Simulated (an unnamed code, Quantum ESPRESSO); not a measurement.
# Ballistic transmission: 5 layers of MgO(001) between Pt(100) leads, part 3 of 4

How well does the junction conduct in the ballistic limit? It is: 5 layers of MgO(001) between Pt(100) leads.

Quantum ESPRESSO 7.5; plane-wave DFT, PBE, GBRV ultrasoft pseudopotentials; cross-check by the unnamed code with PAW datasets.

So far. Step 3 (Transmission with pwcond.x): The run is unpolarised; a magnetic state was not tried, may lie lower and would change T. Step 3 (Transmission with pwcond.x): At no point does T exceed the number of channels.

**4. Transmission with pwcond.x, with ewind = 6.0 and epsproj = 1e-07**

Level of this step: transmission by pwcond, lead and junction from one cell; plane-wave DFT, PBE, GBRV ultrasoft pseudopotentials (Quantum ESPRESSO).

A sensitivity test on the input.

Input file cond.w.in:

```
&inputcond
  outdir = './out'
  prefixt = 'scf'
  tran_file = 'cond.w.dat'
  bdl = 2.8284271247
  bds = 16.0158795376
  ikind = 1
  ewind = 6.0
  epsproj = 1e-07
  nz1 = 7
  energy0 = 0.4
  denergy = -0.4
/
21
  0.00000000 0.00000000 0.01000000
  0.00000000 0.10000000 0.04000000
  0.00000000 0.20000000 0.04000000
  0.00000000 0.30000000 0.04000000
  0.00000000 0.40000000 0.04000000
  0.00000000 0.50000000 0.02000000
  0.10000000 0.10000000 0.04000000
  0.10000000 0.20000000 0.08000000
  0.10000000 0.30000000 0.08000000
  0.10000000 0.40000000 0.08000000
  0.10000000 0.50000000 0.04000000
  0.20000000 0.20000000 0.04000000
  0.20000000 0.30000000 0.08000000
  0.20000000 0.40000000 0.08000000
  0.20000000 0.50000000 0.04000000
  0.30000000 0.30000000 0.04000000
  0.30000000 0.40000000 0.08000000
  0.30000000 0.50000000 0.04000000
  0.40000000 0.40000000 0.04000000
  0.40000000 0.50000000 0.04000000
  0.50000000 0.50000000 0.01000000
3
```

Run with:

```console
$ OMP_NUM_THREADS=1 mpirun -n 4 pwcond.x -in cond.w.in > cond.w.out
```

The program printed:

```text
[banner, memory and clock lines left out]
Program PWCOND v.7.5 starts
[citation notice left out]

[...]
./out/scf.save/

[...]
negative rho (up, down):  3.085E+00 0.000E+00
     Reading collected, re-writing distributed wavefunctions

===== INPUT FILE containing all the regions =====

     GEOMETRY:

     lattice parameter (alat)  =       5.3049  a.u.
     the volume                =    2390.9689 (a.u.)^3
     the cross section         =      28.1416 (a.u.)^2
     l of the unit cell        =      16.0159 (alat)
     number of atoms/cell      =           27
     number of atomic types    =            3

     crystal axes: (cart. coord. in units of alat)
               a(1) = (  1.0000  0.0000  0.0000 )
               a(2) = (  0.0000  1.0000  0.0000 )
               a(3) = (  0.0000  0.0000 16.0159 )

   Cartesian axes

     site n.     atom                  positions (alat units)
          1        Pt     tau(  1)=(  0.0000  0.0000 16.0159  )
          2        Pt     tau(  2)=(  0.5000  0.5000  0.7071  )
          3        Pt     tau(  3)=(  0.0000  0.0000  1.4142  )
          4        Pt     tau(  4)=(  0.5000  0.5000  2.1213  )
          5        Pt     tau(  5)=(  0.0000  0.0000  2.8284  )
          6        Pt     tau(  6)=(  0.5000  0.5000  3.5355  )
          7        Pt     tau(  7)=(  0.0000  0.0000  4.2426  )
          8        Pt     tau(  8)=(  0.5000  0.5000  4.9497  )
          9        O      tau(  9)=(  0.5000  0.5000  5.7334  )
         10        Mg     tau( 10)=(  0.0000  0.0000  5.7334  )
         11        O      tau( 11)=(  0.0000  0.0000  6.5171  )
         12        Mg     tau( 12)=(  0.5000  0.5000  6.5171  )
         13        O      tau( 13)=(  0.5000  0.5000  7.3008  )
         14        Mg     tau( 14)=(  0.0000  0.0000  7.3008  )
         15        O      tau( 15)=(  0.0000  0.0000  8.0845  )
         16        Mg     tau( 16)=(  0.5000  0.5000  8.0845  )
         17        O      tau( 17)=(  0.5000  0.5000  8.8682  )
         18        Mg     tau( 18)=(  0.0000  0.0000  8.8682  )
         19        Pt     tau( 19)=(  0.5000  0.5000  9.6519  )
         20        Pt     tau( 20)=(  0.0000  0.0000 10.3590  )
         21        Pt     tau( 21)=(  0.5000  0.5000 11.0661  )
         22        Pt     tau( 22)=(  0.0000  0.0000 11.7732  )
         23        Pt     tau( 23)=(  0.5000  0.5000 12.4803  )
         24        Pt     tau( 24)=(  0.0000  0.0000 13.1875  )
         25        Pt     tau( 25)=(  0.5000  0.5000 13.8946  )
         26        Pt     tau( 26)=(  0.0000  0.0000 14.6017  )
         27        Pt     tau( 27)=(  0.5000  0.5000 15.3088  )

     nr1s                      =           24
     nr2s                      =           24
     nr3s                      =          360
     nr1sx                     =           24
     nr2sx                     =           24
     nr3sx                     =          360
     nr1                       =           24
     nr2                       =           24
     nr3                       =          384
     nr1x                      =           24
     nr2x                      =           24
     nr3x                      =          384

 _______________________________
  Radii of nonlocal spheres:

     type       ibeta     ang. mom.          radius (alat units)
       Pt         1         0                    0.4683
       Pt         2         0                    0.4683
       Pt         3         1                    0.4683
       Pt         4         1                    0.4683
       Pt         5         2                    0.4683
       Pt         6         2                    0.4683
       O          1         0                    0.2362
       O          2         0                    0.2362
       O          3         1                    0.2362
       O          4         1                    0.2362
       O          5         2                    0.2362
       Mg         1         0                    0.2855
       Mg         2         0                    0.2855
       Mg         3         0                    0.2855
       Mg         4         1                    0.2855
       Mg         5         1                    0.2855
       Mg         6         2                    0.2855
       Mg         7         2                    0.2855
----- General information -----

--- T calc. with identical leads (ikind=1) ---

     nrx                       =           24
     nry                       =           24
     nz1                       =            7

     energy0               =         4.0E-01
     denergy               =        -4.0E-01
     nenergy               =          3
     ecut2d                =         4.0E+01
     ewind                 =         6.0E+00
     epsproj               =         1.0E-07

     number of k_|| points=   21
                       cryst. coord.
        k(    1) = (   0.0000000   0.0000000), wk =   0.0100000
        k(    2) = (   0.0000000   0.1000000), wk =   0.0400000
[...]
k(   21) = (   0.5000000   0.5000000), wk =   0.0100000
----- Information about left/right lead -----

     nocros                   =           18
     noins                    =           54
     norb                     =           90
     norbf                    =          412
     nrz                      =           64

      iorb      type   ibeta   ang. mom.   m       position (alat)
        1        1       1        0        1   taunew(   1)=(  0.0000  0.0000  0.0000)
        2        1       2        0        1   taunew(   2)=(  0.0000  0.0000  0.0000)
[...]
90        1       6        2        5   taunew(  90)=(  0.0000  0.0000  2.8284)
----- Information about scattering region -----

     noins                    =          376
     norb                     =          412
     norbf                    =          412
     nrz                      =          296

      iorb      type   ibeta   ang. mom.   m       position (alat)
        1        1       1        0        1   taunew(   1)=(  0.0000  0.0000  0.0000)
        2        1       2        0        1   taunew(   2)=(  0.0000  0.0000  0.0000)
[...]
412        1       6        2        5   taunew( 412)=(  0.0000  0.0000 13.1875)
 ngper, shell number =           89          15
 ngper, n2d =           89          89
---  E-Ef =    0.4000000  k =    0.0000000   0.0000000
---  ie =          1  ik =          1
 Nchannels of the left tip =            3
 Right moving states:
   k1(2pi/a)   k2(2pi/a)   E-Ef (eV)
  -0.1079208  -0.0000012   0.4000000
  -0.1079208  -0.0000012   0.4000000
  -0.3164387  -0.0000015   0.4000000
 Left moving states:
   k1(2pi/a)   k2(2pi/a)   E-Ef (eV)
   0.1079207  -0.0000012   0.4000000
   0.1079207  -0.0000012   0.4000000
   0.3164385  -0.0000015   0.4000000

 to transmit
 Band j to band i transmissions and reflections:
    j         i     |T_ij|^2    |R_ij|^2

    1 -->     1     0.00000     0.54941
    1 -->     2     0.00000     0.45059
    1 -->     3     0.00000     0.00000
   Total T_j, R_j =    0.00000  1.00000

    2 -->     1     0.00000     0.45059
    2 -->     2     0.00000     0.54941
    2 -->     3     0.00000     0.00000
   Total T_j, R_j =    0.00000  1.00000

    3 -->     1     0.00000     0.00000
    3 -->     2     0.00000     0.00000
    3 -->     3     0.01452     0.98548
   Total T_j, R_j =    0.01452  0.98548

E-Ef(ev), T(x2 spins) =    0.4000000   0.0290481
---  E-Ef =    0.0000000  k =    0.0000000   0.0000000
---  ie =          2  ik =          1
 Nchannels of the left tip =            4
 Right moving states:
   k1(2pi/a)   k2(2pi/a)   E-Ef (eV)
  -0.0642903  -0.0000022   0.0000000
  -0.3388005  -0.0000012   0.0000000
  -0.3388005  -0.0000012   0.0000000
  -0.3713976  -0.0000016   0.0000000
 Left moving states:
   k1(2pi/a)   k2(2pi/a)   E-Ef (eV)
   0.0642903  -0.0000022   0.0000000
   0.3388004  -0.0000012   0.0000000
   0.3388004  -0.0000012   0.0000000
   0.3713974  -0.0000016   0.0000000

 to transmit
 Band j to band i transmissions and reflections:
    j         i     |T_ij|^2    |R_ij|^2

    1 -->     1     0.00000     1.00000
    1 -->     2     0.00000     0.00000
    1 -->     3     0.00000     0.00000
    1 -->     4     0.00000     0.00000
   Total T_j, R_j =    0.00000  1.00000

    2 -->     1     0.00000     0.00000
    2 -->     2     0.00000     0.04847
    2 -->     3     0.00000     0.95153
    2 -->     4     0.00000     0.00000
   Total T_j, R_j =    0.00000  1.00000

    3 -->     1     0.00000     0.00000
    3 -->     2     0.00000     0.95153
    3 -->     3     0.00000     0.04847
    3 -->     4     0.00000     0.00000
   Total T_j, R_j =    0.00000  1.00000

    4 -->     1     0.00000     0.00000
    4 -->     2     0.00000     0.00000
    4 -->     3     0.00000     0.00000
    4 -->     4     0.00761     0.99239
   Total T_j, R_j =    0.00761  0.99239

E-Ef(ev), T(x2 spins) =    0.0000000   0.0152281
---  E-Ef =   -0.4000000  k =    0.0000000   0.0000000
---  ie =          3  ik =          1
 Nchannels of the left tip =            4
 Right moving states:
   k1(2pi/a)   k2(2pi/a)   E-Ef (eV)
   0.3484472  -0.0000022  -0.4000000
  -0.4260253  -0.0000017  -0.4000000
  -0.4854247  -0.0000011  -0.4000000
  -0.4854247  -0.0000011  -0.4000000
 Left moving states:
   k1(2pi/a)   k2(2pi/a)   E-Ef (eV)
  -0.3484472  -0.0000022  -0.4000000
   0.4260251  -0.0000017  -0.4000000
   0.4854246  -0.0000011  -0.4000000
   0.4854246  -0.0000011  -0.4000000

 to transmit
 Band j to band i transmissions and reflections:
    j         i     |T_ij|^2    |R_ij|^2

    1 -->     1     0.00000     1.00000
    1 -->     2     0.00000     0.00000
    1 -->     3     0.00000     0.00000
    1 -->     4     0.00000     0.00000
   Total T_j, R_j =    0.00000  1.00000

    2 -->     1     0.00000     0.00000
    2 -->     2     0.00472     0.99528
    2 -->     3     0.00000     0.00000
    2 -->     4     0.00000     0.00000
   Total T_j, R_j =    0.00472  0.99528

    3 -->     1     0.00000     0.00000
    3 -->     2     0.00000     0.00000
    3 -->     3     0.00000     0.00779
    3 -->     4     0.00000     0.99221
   Total T_j, R_j =    0.00000  1.00000

    4 -->     1     0.00000     0.00000
    4 -->     2     0.00000     0.00000
    4 -->     3     0.00000     0.99221
    4 -->     4     0.00000     0.00779
   Total T_j, R_j =    0.00000  1.00000

E-Ef(ev), T(x2 spins) =   -0.4000000   0.0094395
 ngper, shell number =           91          47
 ngper, n2d =           91          91
[... further energies and points left out ...]
---  E-Ef =    0.4000000  k =    0.5000000   0.5000000
---  ie =          1  ik =         21
 Nchannels of the left tip =            2
 Right moving states:
   k1(2pi/a)   k2(2pi/a)   E-Ef (eV)
  -0.0409816  -0.0000014   0.4000000
  -0.0409816  -0.0000014   0.4000000
 Left moving states:
   k1(2pi/a)   k2(2pi/a)   E-Ef (eV)
   0.0409815  -0.0000014   0.4000000
   0.0409815  -0.0000014   0.4000000

 to transmit
 Band j to band i transmissions and reflections:
    j         i     |T_ij|^2    |R_ij|^2

    1 -->     1     0.00000     0.92145
    1 -->     2     0.00000     0.07855
   Total T_j, R_j =    0.00000  1.00000

    2 -->     1     0.00000     0.07855
    2 -->     2     0.00000     0.92145
   Total T_j, R_j =    0.00000  1.00000

E-Ef(ev), T(x2 spins) =    0.4000000   0.0000013
---  E-Ef =    0.0000000  k =    0.5000000   0.5000000
---  ie =          2  ik =         21
 Nchannels of the left tip =            2
 Right moving states:
   k1(2pi/a)   k2(2pi/a)   E-Ef (eV)
  -0.1404945  -0.0000013   0.0000000
  -0.1404945  -0.0000013   0.0000000
 Left moving states:
   k1(2pi/a)   k2(2pi/a)   E-Ef (eV)
   0.1404945  -0.0000013   0.0000000
   0.1404945  -0.0000013   0.0000000

 to transmit
 Band j to band i transmissions and reflections:
    j         i     |T_ij|^2    |R_ij|^2

    1 -->     1     0.00000     0.54500
    1 -->     2     0.00000     0.45499
   Total T_j, R_j =    0.00000  1.00000

    2 -->     1     0.00000     0.45499
    2 -->     2     0.00000     0.54500
   Total T_j, R_j =    0.00000  1.00000

E-Ef(ev), T(x2 spins) =    0.0000000   0.0000074
---  E-Ef =   -0.4000000  k =    0.5000000   0.5000000
---  ie =          3  ik =         21
 Nchannels of the left tip =            4
 Right moving states:
   k1(2pi/a)   k2(2pi/a)   E-Ef (eV)
  -0.2151400  -0.0000013  -0.4000000
  -0.2151400  -0.0000013  -0.4000000
  -0.3424822  -0.0000042  -0.4000000
  -0.3427245  -0.0000009  -0.4000000
 Left moving states:
   k1(2pi/a)   k2(2pi/a)   E-Ef (eV)
   0.2151400  -0.0000013  -0.4000000
   0.2151400  -0.0000013  -0.4000000
   0.3424822  -0.0000042  -0.4000000
   0.3427244  -0.0000009  -0.4000000

 to transmit
 Band j to band i transmissions and reflections:
    j         i     |T_ij|^2    |R_ij|^2

    1 -->     1     0.00000     0.38830
    1 -->     2     0.00000     0.61170
    1 -->     3     0.00000     0.00000
    1 -->     4     0.00000     0.00000
   Total T_j, R_j =    0.00000  1.00000

    2 -->     1     0.00000     0.61170
    2 -->     2     0.00000     0.38830
    2 -->     3     0.00000     0.00000
    2 -->     4     0.00000     0.00000
   Total T_j, R_j =    0.00000  1.00000

    3 -->     1     0.00000     0.00000
    3 -->     2     0.00000     0.00000
    3 -->     3     0.00000     1.00000
    3 -->     4     0.00000     0.00000
   Total T_j, R_j =    0.00000  1.00000

    4 -->     1     0.00000     0.00000
    4 -->     2     0.00000     0.00000
    4 -->     3     0.00000     0.00000
    4 -->     4     0.00000     1.00000
   Total T_j, R_j =    0.00000  1.00000

E-Ef(ev), T(x2 spins) =   -0.4000000   0.0000145
   T_tot     0.40000      0.10616E-02
   T_tot     0.00000      0.42037E-03
   T_tot    -0.40000      0.14377E-03

[...]
```

Beside the run it was changed from:

| quantity | this run | unchanged run | difference |
| --- | --- | --- | --- |
| transmission at the Fermi level, one spin | 2.10e-4 | 2.10e-4 | 5.2e-8 |
| lead channels at the Fermi level, one spin | 1.980 | 1.980 | 0 |

Over all energies T moves by up to 5.3e-8, at 0 eV.

The physical values in this table stay within 0.05 %.

(Part 3 of 4 ends here.)

[Logs are printed without paths, hosts, clocks, repeated set-up lines and the standing remarks that a program may print on its own settings, such as how far it seeks lower states.]

[Hosts, paths, dates, database ids (printed as entryN), source tags and the programs' standing remarks are cut or masked in the printed files.]

[Maps of the electrostatic potential energy from the unnamed code leave out the sawtooth potential of an applied field or a dipole correction, so their vacuum need not be flat; planar profiles and work functions include it.]
